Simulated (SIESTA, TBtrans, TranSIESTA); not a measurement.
## Pd(111) with the stacking steps -: electron transport, first of a series

Aim: the trend of the conductance over a series that starts from Pd(111) with the stacking steps -. The current runs along the third cell vector; the first and last atoms are layers of the leads.

Main program and level: SIESTA 5.4.2, TranSIESTA 5.4.2 and TBtrans 5.4.2; PBE, numerical atomic orbitals (DZP), PseudoDojo norm-conserving files converted to PSML; Green functions with half-infinite leads, in the first sound run; inputs show where later runs differ.

In doubt: a PseudoDojo file used here is known to give poor structures and forces, which bears on pressures, cells, forces and phonons.

**1. The starting structure**

The cell holds 14 atoms: 14 Pd. Cell: a = 2.786 Å, b = 2.786 Å, c = 31.847 Å, α = 90.0°, β = 90.0°, γ = 60.0°. Regions: left electrode layer, 3 atoms (3 Pd); scattering region, 8 atoms (8 Pd); right electrode layer, 3 atoms (3 Pd). The structure's axis is c.

As a file:

```xyz
14
Lattice="2.7860 0.0000 0.0000 1.3930 2.4127 0.0000 0.0000 0.0000 31.8466" Properties=species:S:1:pos:R:3 pbc="T T T"
Pd    0.0000    0.0000    1.1374
Pd    1.3930    0.8042    3.4121
Pd    2.7860    1.6085    5.6869
Pd    0.0000    0.0000    7.9617
Pd    1.3930    0.8042   10.2364
Pd    2.7860    1.6085   12.5112
Pd    1.3930    0.8042   14.7859
Pd    2.7860    1.6085   17.0607
Pd    0.0000    0.0000   19.3355
Pd    1.3930    0.8042   21.6102
Pd    2.7860    1.6085   23.8850
Pd    0.0000    0.0000   26.1597
Pd    1.3930    0.8042   28.4345
Pd    2.7860    1.6085   30.7093
```

**2. The electrode**

The half-infinite leads enter through self-energies, which come from the Hamiltonian of one bulk principal layer. This run also gives the lead's Fermi level, to which the junction is matched.

ELEC.fdf

```
SystemLabel ELEC
NumberOfAtoms 3
NumberOfSpecies 1
%block ChemicalSpeciesLabel
  1 46 Pd
%endblock ChemicalSpeciesLabel
LatticeConstant 1.0 Ang
%block LatticeVectors
  2.786001 0.000000 0.000000
  1.393000 2.412747 0.000000
  0.000000 0.000000 6.824280
%endblock LatticeVectors
AtomicCoordinatesFormat Ang
%block AtomicCoordinatesAndAtomicSpecies
  0.000000 0.000000 1.137380 1
  1.393000 0.804249 3.412140 1
  2.786001 1.608498 5.686900 1
%endblock AtomicCoordinatesAndAtomicSpecies
XC.Functional GGA
XC.Authors PBE
PAO.BasisSize DZP
PAO.EnergyShift 0.01 Ry
PAO.SplitNorm 0.15
Mesh.Cutoff 300 Ry
ElectronicTemperature 300 K
Spin non-polarized
MaxSCFIterations 200
SCF.MustConverge true
SCF.DM.Tolerance 0.0001
SCF.H.Tolerance 0.001 eV
SCF.Mixer.Method Pulay
SCF.Mixer.Weight 0.05
SCF.Mixer.History 10
WriteMullikenPop 1
%block kgrid.MonkhorstPack
  10 0 0 0.0
  0 10 0 0.0
  0 0 14 0.0
%endblock kgrid.MonkhorstPack
Diag.ParallelOverK true
TS.HS.Save true
TS.DE.Save true
```

Command:

```sh
$ OMP_NUM_THREADS=1 mpirun -n 4 siesta ELEC.fdf > s0.lead.out
```

What it wrote:

```text
[set-up: chosen lines alone; mixer, timer, moment and ruler lines and repeats of a warning are left out throughout]
                           *  WELCOME TO SIESTA  *
reinit: Reading from file ELEC.fdf
reinit: System Label: ELEC
Semicore shell(s) with  8 electrons included in the valence for Pd
%block PAO.Basis                 # Define Basis set
# WARNING: This information might be incomplete!
Pd                    5                    # Species label, number of l-shells
 n=4   0   1                         # n, l, Nzeta
   2.568
   1.000
 n=5   0   2                         # n, l, Nzeta
   7.504      5.540
   1.000      1.000
 n=4   1   1                         # n, l, Nzeta
   2.914
   1.000
 n=5   1   1                         # n, l, Nzeta
   7.504
   1.000
 n=4   2   2                         # n, l, Nzeta
   4.908      3.224
   1.000      1.000
%endblock PAO.Basis
siesta: System type = bulk
initatomlists: Number of atoms, orbitals, and projectors:      3    57    54
redata: Spin configuration                          = none
redata: Mesh Cutoff                                 =   300.0000 Ry
redata: Max. number of SCF Iter                     =      200
Total number of electrons:    54.000000
siesta: k-grid: Number of k-points = 760
Attempting to read DM from file... Failed...
InitMesh: MESH = 30 x 30 x 72 = 64800
InitMesh: Mesh cutoff (required, used) =   300.000   307.647 Ry
[...]
iscf     Eharris(eV)        E_KS(eV)     FreeEng(eV)     dDmax    Ef(eV) dHmax(eV)
   scf:    1   -11043.822551   -11057.006564   -11057.020491  0.466799 -4.830338  2.651749
   scf:    2   -11057.279041   -11057.145696   -11057.159719  0.017934 -4.917323  2.316602
   scf:    3   -11057.750718   -11057.587485   -11057.602744  0.120568 -5.520230  0.020964
   scf:    4   -11057.587573   -11057.587562   -11057.602914  0.002097 -5.517537  0.024881
   scf:    5   -11057.587169   -11057.587368   -11057.602999  0.001502 -5.534714  0.002338
   scf:    6   -11057.587329   -11057.587354   -11057.602987  0.000699 -5.532113  0.014053
   scf:    7   -11057.587351   -11057.587355   -11057.603001  0.000566 -5.535559  0.002751
   scf:    8   -11057.587356   -11057.587356   -11057.602999  0.000130 -5.534805  0.005390
   scf:    9   -11057.587353   -11057.587355   -11057.603001  0.000260 -5.536613  0.000111
mix: Pulay -- inversion failed, > SVD [rank/size] 4 / 8
   scf:   10   -11057.587355   -11057.587355   -11057.603001  0.000006 -5.536642  0.000002
SCF Convergence by DM+H criterion
max |DM_out - DM_in|         :     0.0000058419
max |H_out - H_in|      (eV) :     0.0000022535
SCF cycle converged after 10 iterations
[...]
siesta: E_KS(eV) =           -11057.5874
[...]
Max    0.000001    constrained
[...]
siesta: Final energy (eV):
siesta:  Band Struct. =   -1772.192096
siesta:       Kinetic =    3703.167175
siesta:       Hartree =    2155.669527
siesta:         Edftu =       0.000000
siesta:       Eso     =       0.000000
siesta:    Ext. field =       0.000000
siesta:         Exch. =   -1627.857850
siesta:         Corr. =     -97.881818
siesta:     Bulk bias =       0.000000
siesta:   Exch.-corr. =   -1725.739668
siesta:  Ion-electron =   -8359.874570
siesta:       Ion-ion =   -6830.809819
siesta:       Ekinion =       0.000000
siesta: D3 dispersion =       0.000000
siesta:         Total =  -11057.587355
siesta:         Fermi =      -5.536642
[...]
WARNING: BASIS_ENTHALPY and BASIS_HARRIS_ENTHALPY files are deprecated. They will be removed in future releases.
[...]
Mulliken Atomic Populations:
Atom #   charge [q] valence [e]  Species
     1    -0.000000   18.000000  Pd
     2     0.000000   18.000000  Pd
     3     0.000000   18.000000  Pd
--------------------
 Total    -0.000000
[...]
Job completed
Job completed
```

It took 11 s on 4 MPI ranks of Arm Neoverse V1, shared host; peak memory 0.68 GiB.

Numbers from this step:

```
free energy                                    : -11057.6030 eV
Fermi energy                                   : -5.537 eV
orbitals                                       : 57
largest coupling past the next principal layer : 0 eV
```

SIESTA lists orbital radii in bohr. The longest on the lead's atoms, 7.50 bohr, is 3.97 Å, so two such orbitals overlap up to 7.94 Å; the nearest atoms of layers two apart are 9.24 Å apart. The projectors of the pseudopotentials let the Hamiltonian reach a little farther than the overlap.

The open system couples each principal layer to its neighbours alone. The stored Hamiltonian has no element past the next layer.

**3. Self-consistent junction, 0 V, 14 atoms, case reversed stacking steps 1**

This step: PBE, numerical atomic orbitals (DZP), PseudoDojo norm-conserving files converted to PSML; open system by non-equilibrium Green functions (TranSIESTA 5.4.2).

The scattering region is made self-consistent with the leads attached; the density comes from a contour in the complex plane, and the charge is free to flow in or out.

DEV.fdf

```
SystemLabel DEV
NumberOfAtoms 14
NumberOfSpecies 1
%block ChemicalSpeciesLabel
  1 46 Pd
%endblock ChemicalSpeciesLabel
LatticeConstant 1.0 Ang
%block LatticeVectors
  2.786001 0.000000 0.000000
  1.393000 2.412747 0.000000
  0.000000 0.000000 31.846641
%endblock LatticeVectors
AtomicCoordinatesFormat Ang
%block AtomicCoordinatesAndAtomicSpecies
  0.000000 0.000000 1.137380 1
  1.393000 0.804249 3.412140 1
  2.786001 1.608498 5.686900 1
  0.000000 0.000000 7.961660 1
  1.393000 0.804249 10.236420 1
  2.786001 1.608498 12.511180 1
  1.393000 0.804249 14.785940 1
  2.786001 1.608498 17.060700 1
  0.000000 0.000000 19.335461 1
  1.393000 0.804249 21.610221 1
  2.786001 1.608498 23.884981 1
  0.000000 0.000000 26.159741 1
  1.393000 0.804249 28.434501 1
  2.786001 1.608498 30.709261 1
%endblock AtomicCoordinatesAndAtomicSpecies
XC.Functional GGA
XC.Authors PBE
PAO.BasisSize DZP
PAO.EnergyShift 0.01 Ry
PAO.SplitNorm 0.15
Mesh.Cutoff 300 Ry
ElectronicTemperature 300 K
Spin non-polarized
MaxSCFIterations 200
SCF.MustConverge true
SCF.DM.Tolerance 0.002
SCF.H.Tolerance 0.03 eV
TS.SCF.DM.Tolerance 0.0001
TS.SCF.H.Tolerance 2.205e-04 Ry
SCF.Mixer.Method Pulay
SCF.Mixer.Weight 0.05
SCF.Mixer.History 10
WriteMullikenPop 1
%block kgrid.MonkhorstPack
  10 0 0 0.0
  0 10 0 0.0
  0 0 2 0.0
%endblock kgrid.MonkhorstPack
%block TS.Elecs
  Left
  Right
%endblock TS.Elecs
%block TS.Elec.Left
  HS ELEC.TSHS
  DM-init bulk
  chemical-potential Left
  semi-inf-direction -A3
  electrode-position 1
  bulk true
  Eta 0.0001 eV
  Out-of-core true
  tbt.Out-of-core false
%endblock TS.Elec.Left
%block TS.Elec.Right
  HS ELEC.TSHS
  DM-init bulk
  chemical-potential Right
  semi-inf-direction +A3
  electrode-position end -1
  bulk true
  Eta 0.0001 eV
  Out-of-core true
  tbt.Out-of-core false
%endblock TS.Elec.Right
%block TS.ChemPots
  Left
  Right
%endblock TS.ChemPots
%block TS.ChemPot.Left
  mu V/2
  contour.eq
    begin
      C-Left
      T-Left
    end
%endblock TS.ChemPot.Left
%block TS.Contour.C-Left
  part circle
  from -110.0 eV + V/2 to -10 kT + V/2
  points 40
  method g-legendre
%endblock TS.Contour.C-Left
%block TS.Contour.T-Left
  part tail
  from prev to inf
  points 10
  method g-fermi
%endblock TS.Contour.T-Left
%block TS.ChemPot.Right
  mu -V/2
  contour.eq
    begin
      C-Right
      T-Right
    end
%endblock TS.ChemPot.Right
%block TS.Contour.C-Right
  part circle
  from -110.0 eV - V/2 to -10 kT - V/2
  points 40
  method g-legendre
%endblock TS.Contour.C-Right
%block TS.Contour.T-Right
  part tail
  from prev to inf
  points 10
  method g-fermi
%endblock TS.Contour.T-Right
TS.Elecs.Neglect.Principal true
TS.Contours.Eq.Pole 2.5 eV
%block TS.Contours.nEq
  neq
%endblock TS.Contours.nEq
%block TS.Contour.nEq.neq
  part line
  from -|V|/2 - 5 kT to |V|/2 + 5 kT
  delta 0.02 eV
  method mid-rule
%endblock TS.Contour.nEq.neq
Diag.ParallelOverK true
SaveElectrostaticPotential true
DM.UseSaveDM true
SolutionMethod transiesta
TS.Voltage 0 eV
TS.SCF.dQ.Converge false
TS.Contours.nEq.Eta 0.005 eV
```

Command:

```sh
$ OMP_NUM_THREADS=1 mpirun -n 4 siesta DEV.fdf > s0.scf0.out
```

What it wrote:

```text
[set-up: chosen lines alone; mixer, timer, moment and ruler lines and repeats of a warning are left out throughout]
                           *  WELCOME TO SIESTA  *
reinit: Reading from file DEV.fdf
reinit: System Label: DEV
Semicore shell(s) with  8 electrons included in the valence for Pd
# WARNING: This information might be incomplete!
siesta: System type = bulk
initatomlists: Number of atoms, orbitals, and projectors:     14   266   252
redata: Spin configuration                          = none
redata: Mesh Cutoff                                 =   300.0000 Ry
redata: Max. number of SCF Iter                     =      200
Total number of electrons:   252.000000
siesta: k-grid: Number of k-points = 116
Electrode: Left has very few k-points in the semi-infinite direction, at least 20 is recommended.
ts: Voltage                                         =    0.0000 Volts
ts: Electronic temperature                          =  300.000000 K
ts: Solution method                                 =    BTD
ts:           >> Electrodes <<
ts: >> Left
ts:   Semi-infinite direction for electrode         = negative wrt. E3
ts:   Chemical shift                                =    0.000000 eV
ts:   Electronic temperature                        =  300.000000 K
ts:   Bulk H, S in electrode region                 =    T
ts: >> Right
ts:   Semi-infinite direction for electrode         = positive wrt. E3
ts:   Chemical shift                                =    0.000000 eV
ts:   Electronic temperature                        =  300.000000 K
ts:   Bulk H, S in electrode region                 =    T
ts:            >> Residual contour <<
ts:    Number of poles                              =   16
ts:          >> Equilibrium contour <<
 Left principal cell is perfect!
 Right principal cell is perfect!
Attempting to read DM, EDM from TSDE file... Failed...
Attempting to read DM from file... Failed...
transiesta: Initialization run using siesta
InitMesh: MESH = 30 x 30 x 360 = 324000
InitMesh: Mesh cutoff (required, used) =   300.000   353.167 Ry
[...]
iscf     Eharris(eV)        E_KS(eV)     FreeEng(eV)     dDmax    Ef(eV) dHmax(eV)
   scf:    1   -51537.051340   -51599.069548   -51599.139225  0.466740 -4.835859  6.118262
   scf:    2   -51090.638361   -51433.471222   -51433.537188  0.124507 -4.784899229.905014
   scf:    3   -51654.512874   -51576.454008   -51576.527038  0.059300 -4.909508 87.799187
   scf:    4   -51603.815815   -51594.432563   -51594.503886  0.030332 -4.975366 41.899643
   scf:    5   -51578.660348   -51596.892635   -51596.965613  0.128775 -5.686293 29.165083
   scf:    6   -51597.375769   -51597.554278   -51597.627316  0.023939 -5.798521 34.419847
   scf:    7   -51598.662813   -51598.484178   -51598.557407  0.007802 -5.793896 24.970216
   scf:    8   -51603.110558   -51601.678159   -51601.752401  0.014991 -5.800377  6.901735
   scf:    9   -51602.085811   -51601.941172   -51602.015611  0.004234 -5.799673  2.703535
   scf:   10   -51602.013025   -51601.987674   -51602.062181  0.002194 -5.791836  0.785901
   scf:   11   -51602.004200   -51601.999227   -51602.073835  0.001246 -5.793381  0.453775
   scf:   12   -51601.985305   -51601.995288   -51602.070082  0.001077 -5.797146  1.286173
[... 38 further cycles ...]
ts-scf:   34   -59209.774999   -59209.816901   -59209.816901  0.000827 -5.830880  0.032711
ts-q:         D        E1        C1        E2        C2         dQ
ts-q:   143.576    53.576     0.425    53.576     0.425  0.179E-02
ts-scf:   35   -59209.764942   -59209.790961   -59209.790961  0.001542 -5.830880  0.051239
ts-q:   143.576    53.576     0.425    53.576     0.425  0.178E-02
ts-scf:   36   -59209.814863   -59209.802925   -59209.802925  0.003628 -5.830880  0.025470
ts-q:   143.575    53.576     0.425    53.576     0.425  0.898E-03
ts-scf:   37   -59209.723387   -59209.763290   -59209.763290  0.000524 -5.830880  0.020628
ts-q:   143.575    53.576     0.425    53.576     0.424  0.181E-03
ts-scf:   38   -59209.702230   -59209.732870   -59209.732870  0.001093 -5.830880  0.012253
ts-q:   143.575    53.576     0.425    53.576     0.424  0.305E-03
ts-scf:   39   -59209.738712   -59209.735773   -59209.735773  0.000685 -5.830880  0.015941
ts-q:   143.575    53.576     0.425    53.576     0.425  0.573E-03
ts-scf:   40   -59209.762477   -59209.749085   -59209.749085  0.000630 -5.830880  0.018509
ts-q:   143.575    53.576     0.425    53.576     0.424  0.354E-03
ts-scf:   41   -59209.734132   -59209.741644   -59209.741644  0.001360 -5.830880  0.008484
ts-q:   143.575    53.576     0.425    53.576     0.424  0.275E-03
ts-scf:   42   -59209.743653   -59209.742660   -59209.742660  0.000466 -5.830880  0.003295
ts-q:   143.575    53.576     0.425    53.576     0.424  0.431E-03
ts-scf:   43   -59209.769426   -59209.756020   -59209.756020  0.000590 -5.830880  0.002714
ts-q:   143.575    53.576     0.425    53.576     0.424  0.366E-03
ts-scf:   44   -59209.750939   -59209.753489   -59209.753489  0.000150 -5.830880  0.003170
ts-q:   143.575    53.576     0.425    53.576     0.424  0.309E-03
ts-scf:   45   -59209.747614   -59209.750560   -59209.750560  0.000052 -5.830880  0.002450
SCF Convergence by DM+H criterion
max |DM_out - DM_in|         :     0.0000518195
max |H_out - H_in|      (eV) :     0.0024501411
     Q(TS) - Q(dev)          :     0.0003091654
SCF cycle converged after 45 iterations
[...]
siesta: E_KS(eV) =           -51602.0140
[...]
Max    0.085380    constrained
[...]
Max    0.085380    constrained
[...]
transiesta: Charge distribution, target =    252.00000
Total charge                  [Q]  :    252.00031
Device                        [D]  :    143.57494
Left                          [E1] :    53.57590
Left                 / device [C1] :     0.42498
Right                         [E2] :    53.57590
Right                / device [C2] :     0.42449
Other                         [O]  :      0.42410
Excess charge                [dQ]  :  3.09165E-04
[...]
siesta: Final energy (eV):
siesta:  Band Struct. =   -8344.418593
siesta:       Kinetic =   17282.334512
siesta:       Hartree =    9985.820003
siesta:         Edftu =       0.000000
siesta:       Eso     =       0.000000
siesta:    Ext. field =       0.000000
siesta:         Exch. =   -7596.777118
siesta:         Corr. =    -456.778695
siesta:     Bulk bias =       0.000000
siesta:   Exch.-corr. =   -8053.555813
siesta:  Ion-electron =  -38939.717671
siesta:       Ion-ion =  -31876.895053
siesta:       Ekinion =       0.000000
siesta: D3 dispersion =       0.000000
siesta:         Total =  -51602.014021
ts:         E-dN  =       0.000000
ts:     Band Stru =   -4777.972725
ts:       Kinetic =    9879.556178
ts:      Ion-elec =  -39144.675875
ts:         Total =  -59209.750560
siesta:         Fermi =      -5.830880
siesta: Atomic forces (eV/Ang):
siesta:      1    0.000000    0.000000   -0.000025
siesta:      2    0.000001   -0.000000   -0.020325
siesta:      3   -0.000019   -0.000010    0.029055
siesta:      4   -0.000002   -0.000001   -0.020403
siesta:      5   -0.000007   -0.000004   -0.085380
siesta:      6    0.000035    0.000020   -0.066355
siesta:      7   -0.000035   -0.000020    0.066235
siesta:      8    0.000006    0.000004    0.083368
siesta:      9    0.000007    0.000004   -0.005598
siesta:     10    0.000002    0.000000   -0.000933
siesta:     11    0.000006    0.000005    0.020132
siesta:     12    0.000005    0.000002   -0.016190
siesta:     13    0.000001   -0.000000    0.014720
siesta:     14   -0.000001   -0.000000    0.000004
siesta: ----------------------------------------
siesta:    Tot   -0.000002   -0.000001   -0.001695
[...]
WARNING: BASIS_ENTHALPY and BASIS_HARRIS_ENTHALPY files are deprecated. They will be removed in future releases.
[...]
Mulliken Atomic Populations:
Atom #   charge [q] valence [e]  Species
     1     0.000001   17.999999  Pd
     2     0.000035   17.999965  Pd
     3    -0.000477   18.000477  Pd
     4     0.000557   17.999443  Pd
     5     0.000229   17.999771  Pd
     6    -0.000387   18.000387  Pd
     7    -0.000569   18.000569  Pd
     8     0.000340   17.999660  Pd
     9    -0.000466   18.000466  Pd
    10     0.000395   17.999605  Pd
    11     0.000227   17.999773  Pd
    12    -0.000161   18.000161  Pd
    13    -0.000032   18.000032  Pd
    14     0.000000   18.000000  Pd
--------------------
 Total    -0.000309
[...]
Job completed
Job completed
```

Wall time 5.2 min (4 MPI ranks); peak memory 0.96 GiB.

Numbers from this step:

- orbitals: 266
- excess charge of the open region: 3.09e-4 e

The open region is not held to a fixed charge; it ends 3.1e-4 electron over neutrality, which is small.

(Part 1 of 4 ends here.)

[Logs are printed without paths, hosts, clocks, repeated set-up lines and the standing remarks that a program may print on its own settings, such as how far it seeks lower states.]

[Hosts, paths, dates, database ids (printed as entryN), source tags and the programs' standing remarks are cut or masked in the printed files.]

[The hand estimate by Mott's formula is printed only where it lies within 25 % of the full integral.]
